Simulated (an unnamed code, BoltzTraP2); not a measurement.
# Band extrema and thermoelectric coefficients of Ca2SeO (invented, started as CuAu-ordered zincblende), part 2 of 3

How do electrons and holes move in Ca2SeO (invented, started as CuAu-ordered zincblende)? Find the band edges, their curvature and the transport coefficients against doping.

unnamed code; DFT PBEsol, scalar-relativistic, plane waves, PAW.

So far, gap on the ground-state mesh (eV): step 2 (a first look on a coarse mesh) 2.17; step 3 (relaxing cell and atoms, k-mesh 6×6×4) 1.83. The relaxed cell has a = 4.567, c = 3.945 Å (conventional setting).

**4. Relaxing the structure**

Band edges move by tens of meV for each per cent of volume, so cell and ions are relaxed before anything is read from the bands.

The input, input.yaml:

```yaml
crystal:
  lattice:
    - [4.5667665781, 0.0, 0.0]
    - [0.0, 4.5667665781, 0.0]
    - [0.0, 0.0, 3.9449006221]
  atoms:
    - { symbol: O, position: [0.0, 0.0, 0.0] }
    - { symbol: Se, position: [0.5, 0.5, 0.5] }
    - { symbol: Ca, position: [0.0, 0.5, 0.0042748453] }
    - { symbol: Ca, position: [0.5, 0.0, 0.9957251547] }
kpoints:
  mp_grid: { grid: [6, 6, 8] }
hamiltonian:
  xc: pbesol
scf:
  occupations: { method: gaussian, width: 0.02 }
output:
  forces: true
  stress: true
  eigenvalues: true
  write_density: true
  write_potential: true
  elf: true
  volumetric_format: npy
relax:
  adjacent_minimum: "off"
  f_tol: 0.005
  max_steps: 80
  cell: { stress_tol: 0.05 }
```

Started as:

```bash
$ dft run input.yaml --threads 2 --pin off --max-ram 5120MiB --backend cpu --events-out ev --progress --plain --runs-dir out
```

Numbers of over 12 decimals in the logs are rounded to 6 here.

Output:

```text
[...]
Crystal: 4 atoms, lattice volume = 82.272 Å³
Basis set: ecut = 420 eV, 1589 PW (Γ), exchange–correlation on 64×64×54 points (8 copies of the dense FFT grid, shifted against one another)
Bands: 26, of which v1, the nominal top of the filled ones, is band 21 counted from 1 (20 counted from 0)
Symmetry: 8 space group operations
[...]
k-points: 50 of 288 (time reversal used)
[...]
SCF iter   1: F=—  HF=-9579.133140 eV  |F-HF|=—  |Δ(HF+E_count)|=         —  Δρ=7.81e-3  dr2=4.44e-2  ethr=1.77e-3  ⟨swp⟩=8.3  Hψ=7125  notcnv=0
[...]
SCF iter   6: F=-9579.122188 eV  HF=-9579.122188 eV  |F-HF|=9.80e-8  |Δ(HF+E_count)|=   2.25e-6  Δρ=1.02e-5  dr2=8.10e-8  ethr=2.38e-10  ⟨swp⟩=10.5  Hψ=9119  notcnv=0
SCF 1 converged in 6 iterations: F = -9579.122188 eV  dr2 = 8.10e-8
[...]
relax step   1: F+E_penalty+E_count = -9579.12218828 eV  Δ(F+E_penalty+E_count) = +0.000e0 eV  max|allowed force component| = 7.286e-3 eV/Å  Δτ_max = 0.0000 Å  P = +0.073 GPa  Ω = 82.272 Å³  (6 SCF iters, dr2 threshold 1.00e-7 eV, accepted)
Crystal: 4 atoms, lattice volume = 82.309 Å³
[...]
SCF iter   5: F=-9579.122237 eV  HF=-9579.122237 eV  |F-HF|=4.66e-9  |Δ(HF+E_count)|=   1.64e-8  Δρ=3.62e-6  dr2=7.87e-9  ethr=1.07e-10  ⟨swp⟩=7.6  Hψ=7325  notcnv=0
SCF 2 converged in 5 iterations: F = -9579.122237 eV  dr2 = 7.87e-9
relax step   2: F+E_penalty+E_count = -9579.12223744 eV  Δ(F+E_penalty+E_count) = -4.916e-5 eV  max|allowed force component| = 6.458e-3 eV/Å  Δτ_max = 0.0025 Å  P = -0.003 GPa  Ω = 82.309 Å³  energy of the carried Pulay correction = -3.568e-5 eV  (5 SCF iters, dr2 threshold 4.51e-8 eV, accepted)
Crystal: 4 atoms, lattice volume = 82.350 Å³
[...]
SCF iter   6: F=-9579.122245 eV  HF=-9579.122245 eV  |F-HF|=3.78e-10  |Δ(HF+E_count)|=   6.26e-9  Δρ=1.09e-6  dr2=1.13e-9  ethr=6.21e-12  ⟨swp⟩=5.3  Hψ=7188  notcnv=0
SCF 3 converged in 6 iterations: F = -9579.122245 eV  dr2 = 1.13e-9
relax step   3: F+E_penalty+E_count = -9579.12224473 eV  Δ(F+E_penalty+E_count) = -7.292e-6 eV  max|allowed force component| = 4.568e-3 eV/Å  Δτ_max = 0.0041 Å  P = -0.029 GPa  Ω = 82.350 Å³  energy of the carried Pulay correction = -7.533e-5 eV  (6 SCF iters, dr2 threshold 2.61e-9 eV, accepted)
[...]
relax step   4: F+E_penalty+E_count = -9579.12234336 eV  Δ(F+E_penalty+E_count) = -9.862e-5 eV  max|allowed force component| = 2.807e-4 eV/Å  Δτ_max = 0.0109 Å  P = +0.015 GPa  Ω = 82.299 Å³  energy of the carried Pulay correction = -2.575e-5 eV  (9 SCF iters, accepted)
[...]
SCF iter   1: F=—  HF=-9579.122431 eV  |F-HF|=—  |Δ(HF+E_count)|=         —  Δρ=1.06e-4  dr2=2.18e-7  ethr=6.39e-7  ⟨swp⟩=3.0  Hψ=9759  notcnv=0
eigensolver tolerance schedule: the retry pair's looser diagonalisation over-reported the residual by 1230.32 of it (diagonalisation noise at 0.34 of the residual, at the tolerance the schedule requests for it); recorded, not acted on — ethr = c·dr2/N_el stays at c = 1.0e-1
[...]
SCF iter   2: F=—  HF=-9579.122364 eV  |F-HF|=—  |Δ(HF+E_count)|=   6.65e-5  Δρ=5.40e-5  dr2=9.10e-8  ethr=5.19e-10  ⟨swp⟩=2.8  Hψ=2493  notcnv=0
[...]
SCF iter   5: F=-9579.122380 eV  HF=-9579.122380 eV  |F-HF|=9.09e-12  |Δ(HF+E_count)|=   3.03e-9  Δρ=1.97e-7  dr2=1.50e-11  ethr=1.00e-12  ⟨swp⟩=4.5  Hψ=6216  notcnv=0
SCF 5 converged in 5 iterations: F = -9579.122380 eV  dr2 = 1.50e-11
relax step   5: F+E_penalty+E_count = -9579.12238029 eV  Δ(F+E_penalty+E_count) = -3.694e-5 eV  max|allowed force component| = 2.809e-4 eV/Å  Δτ_max = 0.0000 Å  P = +0.015 GPa  Ω = 82.299 Å³  stress off target by 1.53e-2 GPa  SCF on the basis re-selected at this cell (its energy is not comparable with the rows above)  (5 SCF iters)
[...]
SCF converged after 5 iterations
Free energy (F): -9579.122380 eV
[...]
Internal energy: -9579.122380 eV  (E = F + TS)
E sigma→0 (E₀):  -9579.122380 eV
Fermi energy:    7.837365 eV
[...]
--- Forces (eV/Å), atoms counted from 1 ---
  atom   1  O      0.00000000     0.00000000     0.00000000
  atom   2  Se     0.00000000     0.00000000     0.00000000
  atom   3  Ca    -0.00000000    -0.00000000     0.00028093
  atom   4  Ca     0.00000000    -0.00000000    -0.00028093
  max |Σ_I F_I| component: 5.55e-20 eV/Å
--- Stress (GPa, compression-positive) ---
        0.015178      -0.000000      -0.000000
       -0.000000       0.015178       0.000000
       -0.000000       0.000000       0.015302
  P = ⅓ Tr σ = 0.0152 GPa (0.152 kbar)
--- Band table (eV; the first three rows and the last of 50) ---
  k-point 0: bands = [... 17 lower, 6.0609, 6.7168, 6.7168, 6.9239, 8.7509, 10.0084, 10.1331, 10.4175, ... 1 higher]
  k-point 1: bands = [... 17 lower, 5.4490, 6.6348, 6.6360, 6.6360, 9.3385, 10.0569, 10.6617, 10.8162, ... 1 higher]
  k-point 2: bands = [... 17 lower, 5.3651, 6.2895, 6.4824, 6.4824, 10.1800, 10.3425, 11.3716, 12.1906, ... 1 higher]
  k-point 49: bands = [... 17 lower, 4.7601, 5.2830, 5.3692, 5.3692, 10.4451, 10.4451, 11.9646, 12.5266, ... 1 higher]
--- Relaxed structure (4 steps of the walk, 4 accepted, 1 SCFs on fresh bases) ---
[...]
cell:  # Å, volume = 82.2988 Å³
    - [4.569583, 0, 0]
    - [0, 4.569583, 0.0]
    - [0, 0.0, 3.941309]
  atoms:
    - { symbol: O, position: [0, 0, 0] }
    - { symbol: Se, position: [0.5, 0.5, 0.500000] }
    - { symbol: Ca, position: [0, 0.5, -0.000160524] }
    - { symbol: Ca, position: [0.5, 0, 1.000161] }
```

Elapsed: 22 s, on 2 threads of Intel Xeon Platinum 8488C (Sapphire Rapids), shared host; peak memory 0.51 GiB; 44 s of CPU time.

Step by step:

| step | energy less that of the first step (eV) | largest force component (eV/Å) | pressure (GPa) | volume (Å³) |
| --- | --- | --- | --- | --- |
| 1 | 0.0000 | 0.0073 | 0.07 | 82.27 |
| 2 | 0.0000 | 0.0065 | 0.00 | 82.31 |
| 3 | -0.0001 | 0.0046 | -0.03 | 82.35 |
| 4 | -0.0002 | 0.0003 | 0.01 | 82.30 |
| 5* | -0.0002 | 0.0003 | 0.02 | 82.30 |

Relaxation steps marked * repeat the geometry before them on a plane-wave basis chosen anew for their cell, so energy and pressure can jump there.

The run keeps the 8 symmetry operations that it works with, so distortions that break them were not tested.

| conventional cell, symmetrised | before | after | change |
| --- | --- | --- | --- |
| a (Å) | 4.567 | 4.570 | +0.1 % |
| b (Å) | 4.567 | 4.570 | +0.1 % |
| c (Å) | 3.945 | 3.941 | -0.1 % |
| volume (Å³/atom) | 20.57 | 20.57 | +0.0 % |

The atoms that moved most (Å, as changes of fractional coordinates times the final cell):

| atom | dx | dy | dz | length |
| --- | --- | --- | --- | --- |
| Ca3 | 0.000 | 0.000 | -0.017 | 0.017 |
| Ca4 | 0.000 | 0.000 | 0.017 | 0.017 |

Final coordinates:

```xyz
4
Lattice="4.5696 0.0000 0.0000 0.0000 4.5696 0.0000 0.0000 0.0000 3.9413" Properties=species:S:1:pos:R:3 pbc="T T T"
O     0.0000    0.0000    0.0000
Se    2.2848    2.2848    1.9707
Ca    0.0000    2.2848   -0.0006
Ca    2.2848    0.0000    3.9419
```

Numbers from this step:

```yaml
free_energy: -9579.1224 eV
pressure: 0.01522 GPa
energy_per_atom: -2394.7806 eV
gap_on_the_ground_state_mesh: 1.827 eV
direct_gap_on_the_ground_state_mesh: 1.827 eV
```

Electrostatic potential energy in the ab plane at fractional z = 0.000, with atoms of O and Ca within 0.2 Å of it. With pseudopotentials it is smooth inside the atoms' cores, unlike the true potential.

Ten even steps from '_' (-56 eV) to '@' (10 eV), each cell a mean:
```
::==%%@@%%==____..**%%@@##--
**%%@@@@%%**==--++##@@@@@@##
@@@@@@@@@@%%####%%%%@@@@@@@@
%%%%@@@@@@@@@@@@@@@@@@@@@@%%
++**%%@@@@@@@@@@@@@@@@%%##**
..--**%%@@@@@@@@@@@@@@%%++..
__..++%%@@@@@@@@@@@@@@##--__
__..++%%@@@@@@@@@@@@@@##==__
--++##@@@@@@@@@@@@@@@@%%**==
##%%@@@@@@@@@@@@@@@@@@@@%%%%
@@@@@@@@@@@@%%%%%%@@@@@@@@@@
%%@@@@@@@@##++++**%%@@@@@@%%
==**@@@@%%++....--**%%@@%%==
..==%%@@##--____..++%%@@**::
```
Columns run along a (4.6 Å; values clipped at the 3rd and 97th percentile), rows up along b (4.6 Å). Atoms in or near the plane, at fractional coordinates: O at (0.00, 0.00), Ca at (0.00, 0.50), Ca at (0.50, 0.00).

Valence density in the ab plane at fractional z = 0.000, with atoms of O and Ca within 0.2 Å of it. It is the smooth field of the valence electrons, not physical close to the nuclei.

Ten even steps from '_' (0.1 e/Å³) to '@' (7.0 e/Å³), each cell a mean:
```
%%==..____--##%%++..____::**
--..______..--==::______..::
____________________________
____________________________
::..______________________..
**==..__________________::++
@@**::__________________==%%
%%++::__________________--##
--::____________________..--
____________________________
____________________________
....________::::..________..
**--..____::++**==..____..==
@@**..____--%%@@**::____--%%
```
Columns run along a (4.6 Å), rows up along b (4.6 Å). Atoms in or near the plane, at fractional coordinates: O at (0.00, 0.00), Ca at (0.00, 0.50), Ca at (0.50, 0.00).

ELF in the ab plane at fractional z = 0.000, with atoms of O and Ca within 0.2 Å of it. It is the smooth field of the valence electrons, not physical close to the nuclei.

Ten even steps from '0' (0.03) to '9' (0.85), each cell a mean:
```
69823999971598
99721799951489
55410256410245
21000000000011
87300000000157
99810011000499
99930011100699
99820011100599
99500000000279
43100000000013
22200023100122
98721589830478
89823999971599
48924999982596
```
Columns run along a (4.6 Å), rows up along b (4.6 Å). Atoms in or near the plane, at fractional coordinates: O at (0.00, 0.00), Ca at (0.00, 0.50), Ca at (0.50, 0.00).

**5. Tight relaxation**

The runs that follow take small differences, which need a base closer to rest than an ordinary relaxation gives.

The input, input.yaml:

```yaml
crystal:
  lattice:
    - [4.5695830248, 0.0, 0.0]
    - [0.0, 4.5695830248, 0.0]
    - [0.0, 0.0, 3.9413088479]
  atoms:
    - { symbol: O, position: [0.0, 0.0, 0.0] }
    - { symbol: Se, position: [0.5, 0.5, 0.5] }
    - { symbol: Ca, position: [0.0, 0.5, -0.0001605236] }
    - { symbol: Ca, position: [0.5, 0.0, 1.0001605236] }
kpoints:
  mp_grid: { grid: [6, 6, 8] }
hamiltonian:
  xc: pbesol
scf:
  occupations: { method: fixed }
output:
  forces: true
  stress: true
  eigenvalues: true
relax:
  adjacent_minimum: "off"
  f_tol: 0.001
  max_steps: 60
  cell: { stress_tol: 0.01 }
```

Output:

```text
[...]
Crystal: 4 atoms, lattice volume = 82.299 Å³
Basis set: ecut = 420 eV, 1589 PW (Γ), exchange–correlation on 64×64×54 points (8 copies of the dense FFT grid, shifted against one another)
Bands: 26, of which v1, the nominal top of the filled ones, is band 21 counted from 1 (20 counted from 0)
Symmetry: 8 space group operations
[...]
k-points: 50 of 288 (time reversal used)
[...]
--- Relaxed structure (2 steps of the walk, 2 accepted, 1 SCFs on fresh bases) ---
[...]
cell:  # Å, volume = 82.3271 Å³
    - [4.569884, 0, 0]
    - [0, 4.569884, 0]
    - [0, 0, 3.942144]
  atoms:
    - { symbol: O, position: [0, 0, 0] }
    - { symbol: Se, position: [0.500000, 0.500000, 0.5] }
    - { symbol: Ca, position: [0, 0.500000, -0.000136413] }
    - { symbol: Ca, position: [0.500000, 0, 1.000136] }
[key lines of the parts left out:]
SCF converged after 7 iterations
Free energy (F): -9579.122377 eV
Fermi energy:    6.919820 eV
P = ⅓ Tr σ = -0.0048 GPa (-0.048 kbar)
```

It took 17 s on 2 threads; peak memory 0.5 GiB; 34 s of CPU time.

Little changed from the start: no atom moved by 0.005 Å and no cell edge by 0.1 %.

Numbers from this step:

```yaml
pressure: -0.004777 GPa
volume_per_atom: 20.58 Å³
```

**6. Band mesh and path**

A mesh of 12×12×14 points at fixed density shows where the extrema lie and feeds the interpolation.

The input, input.yaml:

```yaml
crystal:
  lattice:
    - [4.5698836975, 0.0, 0.0]
    - [0.0, 4.5698836975, 0.0]
    - [0.0, 0.0, 3.9421435985]
  atoms:
    - { symbol: O, position: [0.0, 0.0, 0.0] }
    - { symbol: Se, position: [0.5, 0.5, 0.5] }
    - { symbol: Ca, position: [0.0, 0.5, -0.0001364134] }
    - { symbol: Ca, position: [0.5, 0.0, 1.0001364134] }
kpoints:
  mp_grid: { grid: [6, 6, 8] }
  band_path:
    path:
      - [[0.0, 0.0, 0.0], [0.0, 0.5, 0.0], [0.5, 0.5, 0.0], [0.0, 0.0, 0.0], [0.0, 0.0, 0.5], [0.0, 0.5, 0.5], [0.5, 0.5, 0.5], [0.0, 0.0, 0.5]]
      - [[0.0, 0.5, 0.0], [0.0, 0.5, 0.5]]
      - [[0.5, 0.5, 0.0], [0.5, 0.5, 0.5]]
    npoints: 8
hamiltonian:
  xc: pbesol
scf:
  occupations: { method: gaussian, width: 0.01 }
  n_extra_bands: 10
output:
  eigenvalues: true
  boltztrap: { nscf_kmesh: [12, 12, 14] }
checkpoint:
  read: start.run
  write: ck
  compress: false
  write_wavefunctions: false
  write_every: 100000
```

Output:

```text
Warning: checkpoint.read: basis.xc_grid differs: saved 2, current 1 (points along each axis for each point of the dense box; where the key is left out runs that use forces, runs that use the stress, dielectric runs by a finite field, finite-displacement phonons, runs of phonons.displacement_patterns under a GGA or a meta-GGA, phonons by method: dfpt, dielectric runs by the response, runs on support functions, runs on [...]
[...]
Crystal: 4 atoms, lattice volume = 82.327 Å³
Basis set: ecut = 420 eV, 1589 PW (Γ)
Bands: 31, of which v1, the nominal top of the filled ones, is band 21 counted from 1 (20 counted from 0)
Symmetry: 8 space group operations
[...]
k-points: 50 of 288 (time reversal used)
[...]
SCF iter   3: F=-9579.122450 eV  HF=-9579.122450 eV  |F-HF|=2.20e-9  |Δ(HF+E_count)|=   1.05e-9  Δρ=2.20e-6  dr2=8.86e-10  ethr=1.60e-11  ⟨swp⟩=1.0  Hψ=3698  notcnv=0
SCF 1 converged in 3 iterations: F = -9579.122450 eV  dr2 = 8.86e-10
[...]
NSCF: frozen V_eff on 75 k-points
[...]
SCF converged after 3 iterations
Free energy (F): -9579.122450 eV
[...]
Internal energy: -9579.122450 eV  (E = F + TS)
E sigma→0 (E₀):  -9579.122450 eV
Fermi energy:    7.833579 eV
[...]
--- Band table (eV; the first three rows and the last of 50) ---
  k-point 0: bands = [... 17 lower, 6.0565, 6.7130, 6.7130, 6.9199, 8.7473, 10.0048, 10.1272, 10.4142, ... 6 higher]
  k-point 1: bands = [... 17 lower, 5.4458, 6.6311, 6.6323, 6.6323, 9.3348, 10.0532, 10.6582, 10.8098, ... 6 higher]
  k-point 2: bands = [... 17 lower, 5.3621, 6.2861, 6.4786, 6.4786, 10.1761, 10.3383, 11.3677, 12.1858, ... 6 higher]
  k-point 49: bands = [... 17 lower, 4.7569, 5.2803, 5.3658, 5.3658, 10.4410, 10.4410, 11.9605, 12.5211, ... 6 higher]
```

Elapsed: 17 s, on 2 threads; peak memory 0.57 GiB.

Numbers from this step:

```
free energy : -9579.1225 eV
```

Electronic bands along the path, in eV, zero at the Fermi level of the run; v1 is the highest filled band, c1 the lowest empty one:

| point | v4 | v3 | v2 | v1 | c1 | c2 | c3 | c4 |
| --- | --- | --- | --- | --- | --- | --- | --- | --- |
| Γ | -1.78 | -1.12 | -1.12 | -0.91 | 0.91 | 2.17 | 2.29 | 2.58 |
| halfway | -2.12 | -1.88 | -1.46 | -1.21 | 1.40 | 2.70 | 2.99 | 3.71 |
| X | -2.07 | -1.99 | -1.85 | -1.45 | 2.01 | 3.21 | 3.85 | 4.02 |
| halfway | -2.30 | -2.22 | -2.20 | -1.57 | 2.60 | 3.48 | 4.30 | 4.65 |
| M | -2.44 | -2.44 | -2.38 | -1.68 | 3.41 | 3.41 | 4.01 | 4.71 |
| halfway | -2.32 | -2.04 | -1.86 | -1.41 | 1.87 | 3.34 | 3.60 | 4.40 |
| Γ | -1.78 | -1.12 | -1.12 | -0.91 | 0.91 | 2.17 | 2.29 | 2.58 |
| halfway | -2.47 | -1.55 | -1.35 | -1.35 | 2.34 | 2.50 | 3.53 | 4.35 |
| Z | -2.62 | -1.88 | -1.50 | -1.50 | 2.53 | 4.71 | 4.71 | 4.87 |
| halfway | -2.52 | -2.13 | -1.62 | -1.40 | 2.95 | 4.07 | 4.46 | 4.65 |
| R | -2.65 | -2.42 | -1.73 | -1.12 | 3.39 | 3.46 | 3.54 | 4.73 |
| halfway | -2.80 | -2.45 | -2.44 | -1.64 | 2.93 | 3.09 | 3.94 | 4.73 |
| A | -3.08 | -2.55 | -2.47 | -2.47 | 2.61 | 2.61 | 4.13 | 4.69 |
| halfway | -2.53 | -2.32 | -2.24 | -1.49 | 2.95 | 3.92 | 3.98 | 4.90 |
| Z | -2.62 | -1.88 | -1.50 | -1.50 | 2.53 | 4.71 | 4.71 | 4.87 |
| jump to X | -2.07 | -1.99 | -1.85 | -1.45 | 2.01 | 3.21 | 3.85 | 4.02 |
| halfway | -2.63 | -2.25 | -1.79 | -1.40 | 3.10 | 3.60 | 4.06 | 4.07 |
| R | -2.65 | -2.42 | -1.73 | -1.12 | 3.39 | 3.46 | 3.54 | 4.73 |
| jump to M | -2.44 | -2.44 | -2.38 | -1.68 | 3.41 | 3.41 | 4.01 | 4.71 |
| halfway | -2.94 | -2.43 | -2.43 | -2.15 | 3.26 | 3.26 | 4.13 | 4.88 |
| A | -3.08 | -2.55 | -2.47 | -2.47 | 2.61 | 2.61 | 4.13 | 4.69 |

On this path the gap is direct, 1.83 eV, with the valence top at Γ and the conduction bottom at Γ.

**7. Curvature at the band edges**

Central differences along 13 directions give the curvature at each extremum. Two step lengths are used, which the caption names.

input.yaml, the sections that differ from step 6:

```yaml
kpoints:
  mp_grid: { grid: [6, 6, 8] }
output:
  eigenvalues: true
  eigenstates:
    kpoints:
      - [0.0, 0.0, 0.0]
      - [0.005818557, 0.0, 0.0]
      - [0.0, 0.005818557, 0.0]
      - [0.0, 0.0, 0.005019293]
      - [0.004114341, 0.004114341, 0.0]
      - [0.004114341, -0.004114341, 0.0]
      - [0.004114341, 0.0, 0.003549176]
      - [0.004114341, 0.0, -0.003549176]
      [... 151 more points cut here ...]
# crystal, hamiltonian, scf, checkpoint: as in step 6
```

Output:

```text
[...]
Crystal: 4 atoms, lattice volume = 82.327 Å³
Basis set: ecut = 420 eV, 1589 PW (Γ)
Bands: 31, of which v1, the nominal top of the filled ones, is band 21 counted from 1 (20 counted from 0)
Symmetry: 8 space group operations
[...]
k-points: 50 of 288 (time reversal used)
[...]
SCF iter   3: F=-9579.122450 eV  HF=-9579.122450 eV  |F-HF|=2.20e-9  |Δ(HF+E_count)|=   1.05e-9  Δρ=2.20e-6  dr2=8.86e-10  ethr=1.60e-11  ⟨swp⟩=1.0  Hψ=3698  notcnv=0
SCF 1 converged in 3 iterations: F = -9579.122450 eV  dr2 = 8.86e-10
[...]
SCF converged after 3 iterations
Free energy (F): -9579.122450 eV
[...]
Internal energy: -9579.122450 eV  (E = F + TS)
E sigma→0 (E₀):  -9579.122450 eV
Fermi energy:    7.833579 eV
[...]
--- Band table (eV; the first three rows and the last of 50) ---
  k-point 0: bands = [... 17 lower, 6.0565, 6.7130, 6.7130, 6.9199, 8.7473, 10.0048, 10.1272, 10.4142, ... 6 higher]
  k-point 1: bands = [... 17 lower, 5.4458, 6.6311, 6.6323, 6.6323, 9.3348, 10.0532, 10.6582, 10.8098, ... 6 higher]
  k-point 2: bands = [... 17 lower, 5.3621, 6.2861, 6.4786, 6.4786, 10.1761, 10.3383, 11.3677, 12.1858, ... 6 higher]
  k-point 49: bands = [... 17 lower, 4.7569, 5.2803, 5.3658, 5.3658, 10.4410, 10.4410, 11.9605, 12.5211, ... 6 higher]
```

Run time: 13 s. Hardware: 2 threads; peak memory 0.51 GiB.

Numbers from this step:

* gap: 1.827 eV
* least direct gap at the extrema: 1.827 eV

Principal masses from central differences at 0.008 and 0.03 1/Å; none where several bands meet, where no mass tensor could be fitted or where the gap at the point is too small for a parabola. Band extrema:

| band | point | k1 | k2 | k3 | valleys in the zone | degeneracy | E - E_VBM (eV) | direct gap there (eV) | m1 (m_e) | m2 (m_e) | m3 (m_e) | DOS mass of one valley (m_e) | conductivity mass (m_e) | non-parabolicity (1/eV) |
| --- | --- | --- | --- | --- | --- | --- | --- | --- | --- | --- | --- | --- | --- | --- |
| conduction | Γ | 0 | 0 | 0 | 1 | 1 | 1.827 | 1.827 | 0.179 | 0.734 | 0.734 | 0.458 | 0.361 | - |
| valence | Γ | 0 | 0 | 0 | 1 | 1 | 0 | 1.827 | 0.261 | 1.04 | 1.04 | 0.654 | 0.52 | - |
| valence | R | 0 | -0.5 | -0.5 | 2 | 1 | -0.2073 | 4.514 | 0.699 | 1.15 | 1.57 | 1.08 | 1.02 | - |

Cartesian directions of the cell. Directional masses, by row:

| band | point | branch from the edge | offset from the edge (eV) | m along 100 (m_e) | m along 010 (m_e) | m along 001 (m_e) | m along 110 (m_e) | m along 101 (m_e) | m along 011 (m_e) | m along 111 (m_e) |
| --- | --- | --- | --- | --- | --- | --- | --- | --- | --- | --- |
| conduction | Γ | 1 | 0 | 0.735 | 0.735 | 0.179 | 0.734 | 0.287 | 0.287 | 0.36 |
| valence | Γ | 1 | 0 | 1.02 | 1.02 | 0.26 | 1.02 | 0.414 | 0.414 | 0.529 |
| valence | R | 1 | 0 | 0.7 | 1.57 | 1.15 | 0.97 | 0.867 | 1.33 | 1.02 |

The band alignment (eV, zero at the valence-band maximum):

|  | energy (eV) |
| --- | --- |
| conduction Γ | 1.83 |
| valence Γ | 0.00 |
| valence R | -0.21 |

The refined gap is 1.827 eV, within a few meV of the value on the ground-state mesh.

(Part 2 of 3 ends here.)

[Launcher and loader lines and one remark on files are left out of these logs.]

[Logs are printed without paths, hosts, clocks, repeated set-up lines and the standing remarks that a program may print on its own settings, such as how far it seeks lower states.]

[Hosts, paths, dates, database ids (printed as entryN), source tags and the programs' standing remarks are cut or masked in the printed files.]
